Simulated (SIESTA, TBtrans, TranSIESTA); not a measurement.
# Sb chain with one bond drawn out by 2.0 Å: electron transport, part 4 of 5

Wanted: T(E) and the current-voltage curve of Sb chain with one bond drawn out by 2.0 Å. The current runs along the third cell vector; the first and last atoms are layers of the leads.

SIESTA 5.4.2, TranSIESTA 5.4.2 and TBtrans 5.4.2; PBEsol, numerical atomic orbitals (SZP), PseudoDojo norm-conserving files converted to PSML; Green functions with half-infinite leads (the session's first sound run).

So far, transmission at the Fermi level: 0.103 in steps 4, 6 and 8.

## 9. Self-consistent junction under bias, bias 0.4 V

This step: PBEsol, numerical atomic orbitals (SZP), PseudoDojo norm-conserving files converted to PSML; open system by non-equilibrium Green functions (TranSIESTA 5.4.2).

The bias moves on to 0.4 V from the last converged density.

DEV.fdf

```
SystemLabel DEV
NumberOfAtoms 10
NumberOfSpecies 1
%block ChemicalSpeciesLabel
  1 51 Sb
%endblock ChemicalSpeciesLabel
LatticeConstant 1.0 Ang
%block LatticeVectors
  9.000000 0.000000 0.000000
  0.000000 9.000000 0.000000
  0.000000 0.000000 29.500000
%endblock LatticeVectors
AtomicCoordinatesFormat Ang
%block AtomicCoordinatesAndAtomicSpecies
  4.500000 4.500000 1.375000 1
  4.500000 4.500000 4.125000 1
  4.500000 4.500000 6.875000 1
  4.500000 4.500000 9.625000 1
  4.500000 4.500000 12.375000 1
  4.500000 4.500000 17.125000 1
  4.500000 4.500000 19.875000 1
  4.500000 4.500000 22.625000 1
  4.500000 4.500000 25.375000 1
  4.500000 4.500000 28.125000 1
%endblock AtomicCoordinatesAndAtomicSpecies
XC.Functional GGA
XC.Authors PBEsol
PAO.BasisSize SZP
PAO.EnergyShift 0.01 Ry
PAO.SplitNorm 0.15
Mesh.Cutoff 250 Ry
ElectronicTemperature 300 K
Spin non-polarized
MaxSCFIterations 120
SCF.MustConverge true
SCF.DM.Tolerance 0.002
SCF.H.Tolerance 0.03 eV
TS.SCF.DM.Tolerance 0.0001
TS.SCF.H.Tolerance 3.675e-04 Ry
SCF.Mixer.Method Pulay
SCF.Mixer.Weight 0.1
SCF.Mixer.History 4
WriteMullikenPop 1
%block kgrid.MonkhorstPack
  1 0 0 0.0
  0 1 0 0.0
  0 0 6 0.0
%endblock kgrid.MonkhorstPack
%block TS.Elecs
  Left
  Right
%endblock TS.Elecs
%block TS.Elec.Left
  HS ELEC.TSHS
  DM-init bulk
  chemical-potential Left
  semi-inf-direction -A3
  electrode-position 1
  bulk true
  Eta 0.0001 eV
  Out-of-core true
  tbt.Out-of-core false
%endblock TS.Elec.Left
%block TS.Elec.Right
  HS ELEC.TSHS
  DM-init bulk
  chemical-potential Right
  semi-inf-direction +A3
  electrode-position end -1
  bulk true
  Eta 0.0001 eV
  Out-of-core true
  tbt.Out-of-core false
%endblock TS.Elec.Right
%block TS.ChemPots
  Left
  Right
%endblock TS.ChemPots
%block TS.ChemPot.Left
  mu V/2
  contour.eq
    begin
      C-Left
      T-Left
    end
%endblock TS.ChemPot.Left
%block TS.Contour.C-Left
  part circle
  from -50.0 eV + V/2 to -10 kT + V/2
  points 25
  method g-legendre
%endblock TS.Contour.C-Left
%block TS.Contour.T-Left
  part tail
  from prev to inf
  points 10
  method g-fermi
%endblock TS.Contour.T-Left
%block TS.ChemPot.Right
  mu -V/2
  contour.eq
    begin
      C-Right
      T-Right
    end
%endblock TS.ChemPot.Right
%block TS.Contour.C-Right
  part circle
  from -50.0 eV - V/2 to -10 kT - V/2
  points 25
  method g-legendre
%endblock TS.Contour.C-Right
%block TS.Contour.T-Right
  part tail
  from prev to inf
  points 10
  method g-fermi
%endblock TS.Contour.T-Right
TS.Elecs.Neglect.Principal true
TS.Contours.Eq.Pole 2.5 eV
%block TS.Contours.nEq
  neq
%endblock TS.Contours.nEq
%block TS.Contour.nEq.neq
  part line
  from -|V|/2 - 5 kT to |V|/2 + 5 kT
  delta 0.02 eV
  method mid-rule
%endblock TS.Contour.nEq.neq
SaveElectrostaticPotential true
DM.UseSaveDM true
SolutionMethod transiesta
TS.Voltage 0.4 eV
TS.SCF.dQ.Converge false
TS.Contours.nEq.Eta 0.005 eV
```

Command:

```bash
$ OMP_NUM_THREADS=1 mpirun -n 2 siesta DEV.fdf > main.scf0.4.out
```

Log:

```text
[...]
initatomlists: Number of atoms, orbitals, and projectors:     10   140   180
siesta: k-grid: Number of k-points = 4
ts: Voltage                                         =    0.4000 Volts
Attempting to read DM, EDM from TSDE file... Succeeded...
InitMesh: MESH = 90 x 90 x 288 = 2332800
[...]
iscf     Eharris(eV)        E_KS(eV)     FreeEng(eV)     dDmax    Ef(eV) dHmax(eV)
[...]
ts-scf:    5   -30221.458501   -30221.442373   -30221.442373  0.000539 -4.567763  0.007694
ts-q:    59.128    44.132     0.842    44.132     0.837 -0.612E-01
[...]
ts-q:    59.128    44.132     0.842    44.132     0.837 -0.613E-01
ts-scf:    8   -30221.445833   -30221.446988   -30221.446988  0.000081 -4.567763  0.000958
[...]
SCF Convergence by DM+H criterion
max |DM_out - DM_in|         :     0.0000809871
max |H_out - H_in|      (eV) :     0.0009576218
     Q(TS) - Q(dev)          :    -0.0613064543
SCF cycle converged after 8 iterations
Total charge                  [Q]  :    149.93869
Excess charge                [dQ]  : -6.13065E-02
siesta:         Total =  -24672.660708
siesta:         Fermi =      -4.567763
dhscf: Vacuum level (max, mean) =    0.252537   -0.097857 eV
Job completed
```

It took 13 s on 2 MPI ranks of Arm Neoverse V1, shared host; peak memory 0.64 GiB.

Electrostatic, mean over the points within 1.5 Å of the atoms' projections. The potential energy less that at 0 V, bias 0.4 V by z:

```csv
z (Å),"potential energy less that at 0 V, bias 0.4 V (eV)"
0,0.200
1,0.198
2,0.195
3,0.193
4,0.192
5,0.191
6,0.193
7,0.198
8,0.197
9,0.193
10,0.185
11,0.191
12,0.223
13,0.214
14,0.107
15,-0.0333
16,-0.166
17,-0.222
18,-0.203
19,-0.181
20,-0.191
21,-0.195
22,-0.200
23,-0.196
24,-0.192
25,-0.192
26,-0.193
27,-0.195
28,-0.198
29,-0.200
```

The open region is not held to a fixed charge; it ends 0.061 electron under neutrality, which can shift levels.

## 10. Transmission and current under bias, bias 0.4 V

This step: PBEsol, numerical atomic orbitals (SZP), PseudoDojo norm-conserving files converted to PSML; open system by non-equilibrium Green functions (TBtrans 5.4.2).

TBT.fdf

```
TS.Voltage 0.4 eV
%block TBT.k
  1 0 0 0.0
  0 1 0 0.0
  0 0 1 0.0
%endblock TBT.k
%block TBT.Contour.line
  from -2.0125 eV to 2.0125 eV
  delta 0.025 eV
  method mid-rule
%endblock TBT.Contour.line
TBT.T.Bulk true
TBT.DOS.Gf true
TBT.T.Eig 3
TBT.Elecs.Eta 0.0001 eV
TBT.DOS.A true
TBT.Current.Orb true
%include DEV.fdf
```

Command:

```bash
$ OMP_NUM_THREADS=1 mpirun -n 2 tbtrans TBT.fdf > main.tbt0.4.out
```

Log:

```text
[set-up: chosen lines alone; mixer, timer, moment and ruler lines and repeats of a warning are left out throughout]
                           *  WELCOME TO TBtrans  *
reinit: Reading from file TBT.fdf
reinit: System Label: DEV
tbt: Number of transport k-points = 1
tbt: Electronic temperature (reference)             =  300.0000 K
tbt: Voltage                                        =    0.4000 Volts
tbt:           >> Electrodes <<
tbt: >> Left
tbt:   Chemical shift                               =    0.200000 eV
tbt:   Electronic temperature                       =  300.000000 K
[...]
tbt:   Chemical shift                               =   -0.200000 eV
tbt:   Electronic temperature                       =  300.000000 K
tbt:   Electrode self-energy imaginary Eta          =  0.1000E-03 eV
ts:              >> TBtrans contour <<
 Left principal cell is perfect!
 Right principal cell is perfect!
Region (4): [A]-device
  [ 4 -- 7 ]
  [ 1 -- 3 ]
  [ 4 -- 5 ]
  [ 8 -- 10 ]
  [ 6 -- 7 ]
Region (4): [TRI] device region
tbt: [memory] sum of electrode and sparse: 403.758 kB
tbt: Estimated file size of DEV.TBT.nc: 1.296 MB
[...]
Currents (ensure entire Fermi function window):
Left -> Right, V [V] / I [A]: 0.400000     V / 0.158025E-05 A
Left -> Right, V [V] / P [W]: 0.400000     V / -.304490E-06 W
```

It took 1.5 s on 2 MPI ranks; peak memory 0.19 GiB.

One spin; bias 0.4 V. Table of transmission by energy, zero at the mean Fermi level:

energy (eV), transmission and a bar from the least value:
```
   -2.000      0.031 
   -1.900      0.033 
   -1.800      0.035 #
   -1.700      0.037 #
   -1.600      0.039 ##
   -1.500      0.041 ##
   -1.400      0.043 ###
   -1.300      0.047 ####
   -1.200      0.050 #####
   -1.100      0.053 ######
   -1.000      0.056 ######
   -0.900      0.060 #######
   -0.800      0.064 ########
   -0.700      0.068 ##########
   -0.600      0.072 ###########
   -0.500      0.077 ############
   -0.400      0.082 #############
   -0.300      0.087 ###############
   -0.200      0.092 ################
   -0.100      0.097 #################
    0.000      0.102 ###################
    0.100      0.107 ####################
    0.200      0.111 #####################
    0.300      0.116 ######################
    0.400      0.120 #######################
    0.500      0.123 ########################
    0.600      0.127 #########################
    0.700      0.130 ##########################
    0.800      0.133 ###########################
    0.900      0.136 ###########################
    1.000      0.138 ############################
    1.100      0.140 #############################
    1.200      0.142 #############################
    1.300      0.144 ##############################
    1.400      0.145 ##############################
    1.500      0.146 ##############################
    1.525      0.146 ##############################
    1.600      0.145 ##############################
    1.700      0.144 #############################
    1.800      0.135 ###########################
    1.900      0.138 ############################
    2.000      0.141 #############################
```

The current is 3.16 μA for both spins, so I/V is 0.102 G0. TBtrans prints one spin, half of that.

## 11. The open system under bias, bias 0.7 V

This step: PBEsol, numerical atomic orbitals (SZP), PseudoDojo norm-conserving files converted to PSML; open system by non-equilibrium Green functions (TranSIESTA 5.4.2).

The bias moves on to 0.7 V from the last converged density.

DEV.fdf: that of step 9 with these lines changed.

```diff
@@ -132,3 +132,3 @@
 SolutionMethod transiesta
-TS.Voltage 0.4 eV
+TS.Voltage 0.7 eV
 TS.SCF.dQ.Converge false
```

Command:

```bash
$ OMP_NUM_THREADS=1 mpirun -n 2 siesta DEV.fdf > main.scf0.7.out
```

Log:

```text
[...]
initatomlists: Number of atoms, orbitals, and projectors:     10   140   180
siesta: k-grid: Number of k-points = 4
ts: Voltage                                         =    0.7000 Volts
Attempting to read DM, EDM from TSDE file... Succeeded...
InitMesh: MESH = 90 x 90 x 288 = 2332800
[...]
iscf     Eharris(eV)        E_KS(eV)     FreeEng(eV)     dDmax    Ef(eV) dHmax(eV)
[...]
ts-scf:    7   -30221.436264   -30221.433699   -30221.433699  0.000364 -4.567763  0.005142
ts-q:    59.128    44.132     0.844    44.132     0.835 -0.612E-01
[...]
ts-q:    59.128    44.132     0.844    44.132     0.834 -0.612E-01
ts-scf:   10   -30221.431415   -30221.431417   -30221.431417  0.000017 -4.567763  0.000743
[...]
SCF Convergence by DM+H criterion
max |DM_out - DM_in|         :     0.0000169915
max |H_out - H_in|      (eV) :     0.0007432099
     Q(TS) - Q(dev)          :    -0.0612108250
SCF cycle converged after 10 iterations
Total charge                  [Q]  :    149.93879
Excess charge                [dQ]  : -6.12108E-02
siesta:         Total =  -24672.645137
siesta:         Fermi =      -4.567763
dhscf: Vacuum level (max, mean) =    0.402537   -0.097634 eV
Job completed
```

Wall time 16 s (2 MPI ranks); peak memory 0.58 GiB.

Electrostatic, mean over the points within 1.5 Å of the atoms' projections. The potential energy less that at 0 V, bias 0.7 V by z:

```
z (Å)  potential energy less that at 0 V, bias 0.7 V (eV)
    0                                               0.350
    1                                               0.346
    2                                               0.342
    3                                               0.338
    4                                               0.335
    5                                               0.334
    6                                               0.337
    7                                               0.348
    8                                               0.346
    9                                               0.338
   10                                               0.324
   11                                               0.333
   12                                               0.389
   13                                               0.372
   14                                               0.185
   15                                             -0.0601
   16                                              -0.292
   17                                              -0.391
   18                                              -0.358
   19                                              -0.317
   20                                              -0.334
   21                                              -0.342
   22                                              -0.351
   23                                              -0.343
   24                                              -0.337
   25                                              -0.336
   26                                              -0.339
   27                                              -0.342
   28                                              -0.346
   29                                              -0.350
```

The open region is not held to a fixed charge; it ends 0.061 electron under neutrality, which can shift levels.

## 12. Transmission and current under bias, bias 0.7 V

This step: PBEsol, numerical atomic orbitals (SZP), PseudoDojo norm-conserving files converted to PSML; open system by non-equilibrium Green functions (TBtrans 5.4.2).

TBT.fdf: that of step 10 with these lines changed.

```diff
@@ -1,2 +1,2 @@
-TS.Voltage 0.4 eV
+TS.Voltage 0.7 eV
 %block TBT.k
```

Command:

```bash
$ OMP_NUM_THREADS=1 mpirun -n 2 tbtrans TBT.fdf > main.tbt0.7.out
```

Log:

```text
[set-up: chosen lines alone; mixer, timer, moment and ruler lines and repeats of a warning are left out throughout]
                           *  WELCOME TO TBtrans  *
reinit: Reading from file TBT.fdf
reinit: System Label: DEV
tbt: Number of transport k-points = 1
tbt: Electronic temperature (reference)             =  300.0000 K
tbt: Voltage                                        =    0.7000 Volts
tbt:           >> Electrodes <<
tbt: >> Left
tbt:   Chemical shift                               =    0.350000 eV
tbt:   Electronic temperature                       =  300.000000 K
[...]
tbt:   Chemical shift                               =   -0.350000 eV
tbt:   Electronic temperature                       =  300.000000 K
tbt:   Electrode self-energy imaginary Eta          =  0.1000E-03 eV
ts:              >> TBtrans contour <<
 Left principal cell is perfect!
 Right principal cell is perfect!
Region (4): [A]-device
  [ 4 -- 7 ]
  [ 1 -- 3 ]
  [ 4 -- 5 ]
  [ 8 -- 10 ]
  [ 6 -- 7 ]
Region (4): [TRI] device region
tbt: [memory] sum of electrode and sparse: 403.758 kB
tbt: Estimated file size of DEV.TBT.nc: 1.296 MB
[...]
Currents (ensure entire Fermi function window):
Left -> Right, V [V] / I [A]: 0.700000     V / 0.271619E-05 A
Left -> Right, V [V] / P [W]: 0.700000     V / -.894844E-06 W
```

It took 1.5 s on 2 MPI ranks; peak memory 0.19 GiB.

One spin; bias 0.7 V. The transmission by energy, zero at the mean Fermi level:

```
energy (eV)  transmission
     -2.000        0.0314
     -1.900        0.0332
     -1.800        0.0350
     -1.700        0.0368
     -1.600        0.0387
     -1.500        0.0407
     -1.400        0.0428
     -1.300        0.0449
     -1.200        0.0493
     -1.100        0.0526
     -1.000        0.0560
     -0.900        0.0597
     -0.800        0.0633
     -0.700        0.0673
     -0.600        0.0716
     -0.500        0.0761
     -0.400        0.0808
     -0.300        0.0856
     -0.200        0.0907
     -0.100        0.0954
      0.000         0.100
      0.100         0.105
      0.200         0.110
      0.300         0.114
      0.400         0.118
      0.500         0.122
      0.600         0.126
      0.700         0.129
      0.800         0.132
      0.900         0.135
      1.000         0.138
      1.100         0.140
      1.200         0.141
      1.300         0.143
      1.375         0.143
      1.400         0.143
      1.500         0.142
      1.600         0.138
      1.700         0.131
      1.800         0.134
      1.900         0.138
      2.000         0.141
```

The current is 5.43 μA for both spins, so I/V is 0.100 G0. TBtrans prints one spin, half of that.

## 13. Side by side

The runs compared:

| bias (V) | current (A, both spins) |
| --- | --- |
| 0.1 | 7.98e-7 |
| 0.2 | 1.59e-6 |
| 0.4 | 3.16e-6 |
| 0.7 | 5.43e-6 |

The runs together. The transmission by energy, zero at the mean Fermi level:

```
energy (eV)     0.1     0.2     0.4     0.7
    -2.0000  0.0314  0.0314  0.0314  0.0314
    -1.7500  0.0359  0.0359  0.0359  0.0359
    -1.5000  0.0414  0.0411  0.0407  0.0407
    -1.2500  0.0482  0.0482  0.0481  0.0470
    -1.0000  0.0563  0.0562  0.0562  0.0560
    -0.7500  0.0661  0.0660  0.0660  0.0653
    -0.5000  0.0778  0.0776  0.0771  0.0761
    -0.2500  0.0904  0.0903  0.0896  0.0881
     0.0000   0.103   0.103   0.102   0.100
     0.2500   0.114   0.114   0.113   0.112
     0.5000   0.124   0.124   0.123   0.122
     0.7500   0.132   0.131   0.131   0.131
     1.0000   0.138   0.138   0.138   0.138
     1.2500   0.144   0.144   0.143   0.142
     1.3750   0.146   0.145   0.145   0.143
     1.5000   0.147   0.147   0.146   0.142
     1.6000   0.147   0.147   0.145   0.138
     1.6250   0.147   0.147   0.145   0.136
     1.7500   0.147   0.146   0.141   0.133
     2.0000   0.141   0.141   0.141   0.141
```

## 14. The I-V curve

This step: PBEsol, numerical atomic orbitals (SZP), PseudoDojo norm-conserving files converted to PSML; open system by non-equilibrium Green functions (SIESTA post-processed).

The currents of all voltages are gathered, beside the estimate that a fixed zero-bias T(E) would give.

Current through one cell, both spins against bias:

| bias (V) | self-consistent (μA) | from the zero-bias transmission (μA) |
| --- | --- | --- |
| 0.000 | 0 | 0 |
| 0.100 | 0.798 | 0.798 |
| 0.200 | 1.59 | 1.60 |
| 0.400 | 3.16 | 3.19 |
| 0.700 | 5.43 | 5.56 |

(Part 4 of 5 ends here.)

[Logs are printed without paths, hosts, clocks, repeated set-up lines and the standing remarks that a program may print on its own settings, such as how far it seeks lower states.]

[Hosts, paths, dates, database ids (printed as entryN), source tags and the programs' standing remarks are cut or masked in the printed files.]

[The hand estimate by Mott's formula is printed only where it lies within 25 % of the full integral.]
